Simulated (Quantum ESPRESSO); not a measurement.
# SrLi (Pm-3m): what goes wrong in a phonon run

Wanted: the program's answer to mistakes in the inputs for SrLi (Pm-3m).

Calculated with Quantum ESPRESSO 7.5; DFT LDA, scalar-relativistic, plane waves, PseudoDojo norm-conserving pseudopotentials.

The structure was built from a prototype and need not be the compound's stable phase.

### Step 1. Starting point

Symmetry: Pm-3m, No. 221, cubic system. The conventional cell has a = 4.106 Å, b = 4.106 Å, c = 4.106 Å, α = 90.00°, β = 90.00°, γ = 90.00°. Nearest to Li lie 8 Sr at 3.56 Å. Nearest to Sr lie 8 Li at 3.56 Å. Farther neighbours are not listed.

Coordinates:

```
CELL_PARAMETERS angstrom
4.10575 0.00000 0.00000
0.00000 4.10575 0.00000
0.00000 0.00000 4.10575
ATOMIC_POSITIONS crystal
Li 0.00000 0.00000 0.00000
Sr 0.50000 0.50000 0.50000
```

### Step 2. Ground state

The response is built on this ground state, so it is converged far tighter than an energy would need. Occupations are smeared.

Contents of scf.in:

```
 &control
    calculation='scf',
    prefix='x',
    outdir='./tmp',
    pseudo_dir='./pseudo',
    tprnfor=.true.,
    tstress=.true.,
 /
 &system
    ibrav=1,
    celldm(1)=7.75873966,
    nat=2,
    ntyp=2,
    ecutwfc=66.0,
    occupations='smearing',
    smearing='mp',
    degauss=0.02,
 /
 &electrons
    conv_thr=1.0d-12,
    mixing_beta=0.7,
    electron_maxstep=100,
 /
ATOMIC_SPECIES
 Li      6.9400  Li.upf
 Sr     87.6200  Sr.upf
ATOMIC_POSITIONS crystal
 Li     0.000000000   0.000000000   0.000000000
 Sr     0.500000000   0.500000000   0.500000000
K_POINTS automatic
 8 8 8 0 0 0
```

Command:

```bash
$ OMP_NUM_THREADS=1 mpirun -n 4 pw.x -nk 4 -in scf.in > scf.out
```

Log:

```text
[banners, grids, parts of the stress and lines that vanish by symmetry left out]
Program PWSCF v.7.5
     bravais-lattice index     =            1
     lattice parameter (alat)  =       7.7587  a.u.
[...]
kinetic-energy cutoff     =      66.0000  Ry
     charge density cutoff     =     264.0000  Ry
     scf convergence threshold =      1.0E-12
[...]
Exchange-correlation= SLA  PW   NOGX NOGC
                           (   1   4   0   0   0   0   0)
[...]
48 Sym. Ops., with inversion, found
[...]
number of k points=    35  Methfessel-Paxton smearing, width (Ry)=  0.0200
[...]
End of self-consistent calculation
[...]
the Fermi energy is     4.2000 ev
!    total energy              =     -82.76649595 Ry
[...]
convergence has been achieved in   8 iterations
[...]
atom    1 type  1   force =     0.00000000    0.00000000    0.00000000
     atom    2 type  2   force =     0.00000000    0.00000000    0.00000000
     Total force =     0.000000     Total SCF correction =     0.000000
[...]
total   stress  (Ry/bohr**3)                   (kbar)     P=       -0.43
[...]
XML data file, charge density, pseudopotentials, collected wavefunctions

   JOB DONE.
```

The job ended after 6.4 s (4 MPI ranks of Arm Neoverse V2, shared host).

Numbers from this step:

```yaml
volume_per_atom: 34.61 Å³
pressure: -0.04300 GPa
gap_on_the_k_mesh: 0 eV
```

The cell stands at -0.043 GPa, close enough for phonons.

### Step 3. Linear response on the mesh

Linear response treats each wavevector in the unit cell, with no supercell; the 2×2×2 mesh fixes the range of the force constants to be had.

Contents of ph.in:

```
phonons
 &inputph
    prefix='x',
    outdir='./tmp',
    fildyn='x.dyn',
    tr2_ph=1.0d-18,
    alpha_mix(1)=0.4,
    nmix_ph=8,
    ldisp=.true.,
    nq1=2,
    nq2=2,
    nq3=2,
 /
```

Command:

```bash
$ OMP_NUM_THREADS=1 mpirun -n 4 ph.x -nk 4 -in ph.in > ph.out
```

Log:

```text
[banners, grids, parts of the stress and lines that vanish by symmetry left out]
[banner, memory and clock lines left out]
Program PHONON v.7.5

     ./tmp/x.save/

     IMPORTANT: XC functional enforced from input :
     Exchange-correlation= PW
                           (   1   4   0   0   0   0   0)
     Any further DFT definition will be discarded
     Please, verify this is what you really want

     G-vector sticks info

     Reading collected, re-writing distributed wavefunctions in ./tmp/

     Dynamical matrices for ( 2, 2, 2)  uniform grid of q-points
     (   4 q-points):
       N         xq(1)         xq(2)         xq(3)
       1   0.000000000   0.000000000   0.000000000
       2   0.000000000   0.000000000  -0.500000000
       3   0.000000000  -0.500000000  -0.500000000
       4  -0.500000000  -0.500000000  -0.500000000

     Number and degeneracy of irreps per q-point
       N         xq(1)         xq(2)         xq(3)   N irreps
       1   0.000000000   0.000000000   0.000000000       2
        3   3
       2   0.000000000   0.000000000  -0.500000000       4
        1   2   1   2
       3   0.000000000  -0.500000000  -0.500000000       4
        1   1   2   2
       4  -0.500000000  -0.500000000  -0.500000000       2
        3   3

     Calculation of q =    0.0000000   0.0000000   0.0000000

     phonons

     bravais-lattice index     =            1
     lattice parameter (alat)  =       7.7587  a.u.
     unit-cell volume          =     467.0609 (a.u.)^3
     number of atoms/cell      =            2
     number of atomic types    =            2
     kinetic-energy cut-off    =      66.0000  Ry
     charge density cut-off    =     264.0000  Ry
     convergence threshold     =      1.0E-18
     beta                      =       0.4000
     number of iterations used =            8
     Exchange-correlation= PW
                           (   1   4   0   0   0   0   0)

     celldm(1)=    7.75874  celldm(2)=    0.00000  celldm(3)=    0.00000
     celldm(4)=    0.00000  celldm(5)=    0.00000  celldm(6)=    0.00000

     crystal axes: (cart. coord. in units of alat)
               a(1) = (  1.0000  0.0000  0.0000 )
               a(2) = (  0.0000  1.0000  0.0000 )
               a(3) = (  0.0000  0.0000  1.0000 )

     reciprocal axes: (cart. coord. in units 2 pi/alat)
               b(1) = (  1.0000  0.0000  0.0000 )
               b(2) = (  0.0000  1.0000  0.0000 )
               b(3) = (  0.0000  0.0000  1.0000 )

     Atoms inside the unit cell:

     Cartesian axes

     site n.  atom      mass           positions (alat units)
        1  Li      6.9400   tau(    1) = (    0.00000    0.00000    0.00000  )
        2  Sr     87.6200   tau(    2) = (    0.50000    0.50000    0.50000  )

     Computing dynamical matrix for
                    q = (   0.0000000   0.0000000   0.0000000 )

     49 Sym.Ops. (with q -> -q+G )

     G cutoff =  402.5562  (  33833 G-vectors)     FFT grid: ( 45, 45, 45)

     number of k points=    35  Methfessel-Paxton smearing, width (Ry)=  0.0200

     PseudoPot. # 1 for Li read from file:
     ./pseudo/Li.upf
     Pseudo is Norm-conserving, Zval =  3.0
     Using radial grid of 1944 points,  4 beta functions with:
                l(1) =   0
                l(2) =   0
                l(3) =   1
                l(4) =   1

     PseudoPot. # 2 for Sr read from file:
     ./pseudo/Sr.upf
     Pseudo is Norm-conserving + core correction, Zval = 10.0
     Using radial grid of 1812 points,  6 beta functions with:
                l(1) =   0
                l(2) =   0
                l(3) =   1
                l(4) =   1
                l(5) =   2
                l(6) =   2

     Mode symmetry, O_h (m-3m)  point group:

     Atomic displacements:
     There are    2 irreducible representations

     Representation     1      3 modes -  To be done

     Representation     2      3 modes -  To be done

     Alpha used in Ewald sum =   2.7000

     Representation #   1 modes #   1   2   3

     Self-consistent Calculation
      iter #   1   av.it.:   5.4
      thresh= 1.000E-02 alpha_mix =  0.400 |ddv_scf|^2 =  4.246E-07
      iter #   2   av.it.:  10.0
      thresh= 6.516E-05 alpha_mix =  0.400 |ddv_scf|^2 =  1.813E-08
      iter #   3   av.it.:  10.4
      thresh= 1.346E-05 alpha_mix =  0.400 |ddv_scf|^2 =  6.604E-10
      iter #   4   av.it.:  11.4
      thresh= 2.570E-06 alpha_mix =  0.400 |ddv_scf|^2 =  1.207E-12
      iter #   5   av.it.:  11.1
      thresh= 1.099E-07 alpha_mix =  0.400 |ddv_scf|^2 =  2.141E-13
      iter #   6   av.it.:  11.4
      thresh= 4.627E-08 alpha_mix =  0.400 |ddv_scf|^2 =  7.962E-15
      iter #   7   av.it.:  11.6
      thresh= 8.923E-09 alpha_mix =  0.400 |ddv_scf|^2 =  2.448E-17
      iter #   8   av.it.:  11.0
      thresh= 4.948E-10 alpha_mix =  0.400 |ddv_scf|^2 =  4.696E-18
      iter #   9   av.it.:  11.3
      thresh= 2.167E-10 alpha_mix =  0.400 |ddv_scf|^2 =  1.594E-20

     End of self-consistent calculation

     Convergence has been achieved

     Representation #   2 modes #   4   5   6

     Self-consistent Calculation
      iter #   1   av.it.:   3.4
      thresh= 1.000E-02 alpha_mix =  0.400 |ddv_scf|^2 =  5.268E-08
      iter #   2   av.it.:   9.6
      thresh= 2.295E-05 alpha_mix =  0.400 |ddv_scf|^2 =  8.652E-09
      iter #   3   av.it.:  10.1
      thresh= 9.302E-06 alpha_mix =  0.400 |ddv_scf|^2 =  5.044E-10
      iter #   4   av.it.:  10.7
      thresh= 2.246E-06 alpha_mix =  0.400 |ddv_scf|^2 =  1.385E-11
      iter #   5   av.it.:  11.5
      thresh= 3.721E-07 alpha_mix =  0.400 |ddv_scf|^2 =  1.052E-13
[...]
End of self-consistent calculation

     Convergence has been achieved

     Number of q in the star =    1
     List of q in the star:
          1   0.000000000   0.000000000   0.000000000

     Diagonalizing the dynamical matrix

     q = (    0.000000000   0.000000000   0.000000000 )

 **************************************************************************
     freq (    1) =       0.055858 [THz] =       1.863217 [cm-1]
     freq (    2) =       0.055858 [THz] =       1.863217 [cm-1]
     freq (    3) =       0.055858 [THz] =       1.863217 [cm-1]
     freq (    4) =       7.198831 [THz] =     240.127170 [cm-1]
     freq (    5) =       7.198831 [THz] =     240.127170 [cm-1]
     freq (    6) =       7.198831 [THz] =     240.127170 [cm-1]
 **************************************************************************

     Mode symmetry, O_h (m-3m)  point group:

     freq (   1-   3) =          1.9  [cm-1]   --> T_1u G_15  G_4- I
     freq (   4-   6) =        240.1  [cm-1]   --> T_1u G_15  G_4- I

     Calculation of q =    0.0000000   0.0000000  -0.5000000
     [... set-up and bands at k+q left out ...]

     Mode symmetry, D_4h(4/mmm) point group:

     Atomic displacements:
     There are    4 irreducible representations

     Representation     1      1 modes -  To be done

     Representation     2      2 modes -  To be done

     Representation     3      1 modes -  To be done

     Representation     4      2 modes -  To be done

     Message from routine init_vloc:
     Interpolation table for Vloc re-allocated

     Alpha used in Ewald sum =   2.7000

     Representation #   1 mode #   1

     Self-consistent Calculation

[...]
End of self-consistent calculation

     Convergence has been achieved

     Representation #   2 modes #   2   3

     Self-consistent Calculation

[...]
End of self-consistent calculation

     Convergence has been achieved

     Representation #   3 mode #   4

     Self-consistent Calculation

[...]
End of self-consistent calculation

     Convergence has been achieved

     Representation #   4 modes #   5   6

     Self-consistent Calculation

[...]
End of self-consistent calculation

     Convergence has been achieved

     Number of q in the star =    3
     List of q in the star:
          1   0.000000000   0.000000000  -0.500000000
          2   0.000000000  -0.500000000   0.000000000
          3  -0.500000000   0.000000000   0.000000000

     Diagonalizing the dynamical matrix

     q = (    0.000000000   0.000000000  -0.500000000 )

 **************************************************************************
     freq (    1) =       1.745178 [THz] =      58.212877 [cm-1]
     freq (    2) =       1.745178 [THz] =      58.212877 [cm-1]
     freq (    3) =       2.533139 [THz] =      84.496426 [cm-1]
     freq (    4) =       5.562858 [THz] =     185.556985 [cm-1]
     freq (    5) =       6.954394 [THz] =     231.973624 [cm-1]
     freq (    6) =       6.954394 [THz] =     231.973624 [cm-1]
 **************************************************************************

     Mode symmetry, D_4h(4/mmm) point group:

     freq (   1-   2) =         58.2  [cm-1]   --> E_g  X_5  M_5
     freq (   3-   3) =         84.5  [cm-1]   --> A_1g X_1  M_1
     freq (   4-   4) =        185.6  [cm-1]   --> A_2u X_4' M_4'
     freq (   5-   6) =        232.0  [cm-1]   --> E_u  X_5' M_5'

     Calculation of q =    0.0000000  -0.5000000  -0.5000000
     [... set-up and bands at k+q left out ...]

     Mode symmetry, D_4h(4/mmm) point group:

     Atomic displacements:
     There are    4 irreducible representations

     Representation     1      1 modes -  To be done

     Representation     2      1 modes -  To be done

     Representation     3      2 modes -  To be done

     Representation     4      2 modes -  To be done

     Alpha used in Ewald sum =   2.7000

     Representation #   1 mode #   1

     Self-consistent Calculation

[...]
End of self-consistent calculation

     Convergence has been achieved

     Representation #   2 mode #   2

     Self-consistent Calculation

[...]
End of self-consistent calculation

     Convergence has been achieved

     Representation #   3 modes #   3   4

     Self-consistent Calculation

[...]
End of self-consistent calculation

     Convergence has been achieved

     Representation #   4 modes #   5   6

     Self-consistent Calculation

[...]
End of self-consistent calculation

     Convergence has been achieved

     Number of q in the star =    3
     List of q in the star:
          1   0.000000000  -0.500000000  -0.500000000
          2  -0.500000000  -0.500000000   0.000000000
          3  -0.500000000   0.000000000  -0.500000000

     Diagonalizing the dynamical matrix

     q = (    0.000000000  -0.500000000  -0.500000000 )

 **************************************************************************
     freq (    1) =       1.605562 [THz] =      53.555782 [cm-1]
     freq (    2) =       1.887537 [THz] =      62.961457 [cm-1]
     freq (    3) =       1.887537 [THz] =      62.961457 [cm-1]
     freq (    4) =       5.898894 [THz] =     196.765911 [cm-1]
     freq (    5) =       5.898894 [THz] =     196.765911 [cm-1]
     freq (    6) =       7.464105 [THz] =     248.975755 [cm-1]
 **************************************************************************

     Mode symmetry, D_4h(4/mmm) point group:

     freq (   1-   1) =         53.6  [cm-1]   --> B_1u X_2' M_2'
     freq (   2-   3) =         63.0  [cm-1]   --> E_u  X_5' M_5'
     freq (   4-   5) =        196.8  [cm-1]   --> E_u  X_5' M_5'
     freq (   6-   6) =        249.0  [cm-1]   --> A_2u X_4' M_4'

     Calculation of q =   -0.5000000  -0.5000000  -0.5000000
     [... set-up and bands at k+q left out ...]

     Mode symmetry, O_h (m-3m)  point group:

     Atomic displacements:
     There are    2 irreducible representations

     Representation     1      3 modes -  To be done

     Representation     2      3 modes -  To be done

     Alpha used in Ewald sum =   2.7000

     Representation #   1 modes #   1   2   3

     Self-consistent Calculation

[...]
End of self-consistent calculation

     Convergence has been achieved

     Representation #   2 modes #   4   5   6

     Self-consistent Calculation

[...]
iter #   3   av.it.:   9.6
      thresh= 7.384E-06 alpha_mix =  0.400 |ddv_scf|^2 =  1.404E-09

      iter #   4   av.it.:  10.5
      thresh= 3.747E-06 alpha_mix =  0.400 |ddv_scf|^2 =  2.382E-12

      iter #   5   av.it.:  11.2
      thresh= 1.543E-07 alpha_mix =  0.400 |ddv_scf|^2 =  6.900E-14

      iter #   6   av.it.:  10.9
      thresh= 2.627E-08 alpha_mix =  0.400 |ddv_scf|^2 =  9.850E-15

      iter #   7   av.it.:  11.2
      thresh= 9.925E-09 alpha_mix =  0.400 |ddv_scf|^2 =  1.225E-17

      iter #   8   av.it.:  10.6
      thresh= 3.501E-10 alpha_mix =  0.400 |ddv_scf|^2 =  2.149E-18

      iter #   9   av.it.:  10.8
      thresh= 1.466E-10 alpha_mix =  0.400 |ddv_scf|^2 =  3.579E-21

     End of self-consistent calculation

     Convergence has been achieved

     Number of q in the star =    1
     List of q in the star:
          1  -0.500000000  -0.500000000  -0.500000000

     Diagonalizing the dynamical matrix

     q = (   -0.500000000  -0.500000000  -0.500000000 )

 **************************************************************************
     freq (    1) =       3.163323 [THz] =     105.517084 [cm-1]
     freq (    2) =       3.163323 [THz] =     105.517084 [cm-1]
     freq (    3) =       3.163323 [THz] =     105.517084 [cm-1]
     freq (    4) =       5.587768 [THz] =     186.387869 [cm-1]
     freq (    5) =       5.587768 [THz] =     186.387869 [cm-1]
     freq (    6) =       5.587768 [THz] =     186.387869 [cm-1]
 **************************************************************************

     Mode symmetry, O_h (m-3m)  point group:

     freq (   1-   3) =        105.5  [cm-1]   --> T_2g G_25' G_5+
     freq (   4-   6) =        186.4  [cm-1]   --> T_1u G_15  G_4-


[key lines of the parts left out:]
the Fermi energy is     4.2000 ev
```

Run time: 8.7 min. Hardware: 4 MPI ranks.

Read from the output:

```yaml
largest_acoustic_frequency_at_the_zone_centre_before_the_sum_rule: 1.86 cm⁻¹
highest_optical_zone_centre_mode_no_lo_to_term: 240.1 cm⁻¹
lowest_optical_zone_centre_mode: 240.1 cm⁻¹
lowest_mode_on_the_q_mesh_acoustic_ones_at_the_zone_centre_apart: 53.56 cm⁻¹
```

Frequencies (cm⁻¹) at each irreducible wavevector; negative means imaginary. Frequencies by wavevector:

```csv
q (fractions),star,mode 1,mode 2,mode 3,mode 4,mode 5,mode 6
0 0 0,1,1.86,1.86,1.86,240.1,240.1,240.1
0 0 -0.5,3,58.21,58.21,84.5,185.6,232,232
0 -0.5 -0.5,3,53.56,62.96,62.96,196.8,196.8,249
-0.5 -0.5 -0.5,1,105.5,105.5,105.5,186.4,186.4,186.4
```

The acoustic modes at Γ come out as far as 1.9 cm⁻¹ from zero, where they should vanish, a small numerical error.

### Step 4. Zone-centre response: a misspelt key

It starts from a fresh copy of the ground state of step 2.

Contents of ph.in:

```
phonons
 &inputph
    prefix='x',
    outdir='./tmp',
    fildyn='b.dyn',
    tr2_ph=1.0d-18,
    alpha_mix(1)=0.4,
    nmix_ph=8,
    tr2ph=1.0d-14,
 /
0.000000000000 0.000000000000 0.000000000000
```

Log:

```text
[banner, memory and clock lines left out]
Program PHONON v.7.5

 %%%%%%%%%%%%%%%%%%%%%%%%%%%%%%%%%%%%%%%%%%%%%%%%%%%%%%%%%%%%%%%%%%%%%%%%%%%%%%
     Error in routine  read_namelists (1):
      bad line in namelist &inputph: "    tr2ph=1.0d-14," (error could be in the previous line)
 %%%%%%%%%%%%%%%%%%%%%%%%%%%%%%%%%%%%%%%%%%%%%%%%%%%%%%%%%%%%%%%%%%%%%%%%%%%%%%

     stopping ...
```

Elapsed: 0.48 s, on 4 MPI ranks.

The program refused the input: “Error in routine read_namelists (1): bad line in namelist &inputph: " tr2ph=1.0d-14," (error could be in the previous line)”.

The fault: a misspelt key.

The parser knows a fixed set of names; the spelling has to be mended.

### Step 5. What came out

| Quantity | Value |
| --- | --- |
| A misspelt key (ph.x) | refused: Error in routine read_namelists (1): bad line in namelist &inputph: " tr2ph=1.0d-14," (error could be in the previous line) |

What this shows: An error message ends the chain for a misspelt key.

[Host names and launcher messages were left out of these logs when they were recorded.]

[Logs are printed without paths, hosts, clocks, repeated set-up lines and the standing remarks that a program may print on its own settings, such as how far it seeks lower states.]

[Hosts, paths, dates, database ids (printed as entryN), source tags and the programs' standing remarks are cut or masked in the printed files.]
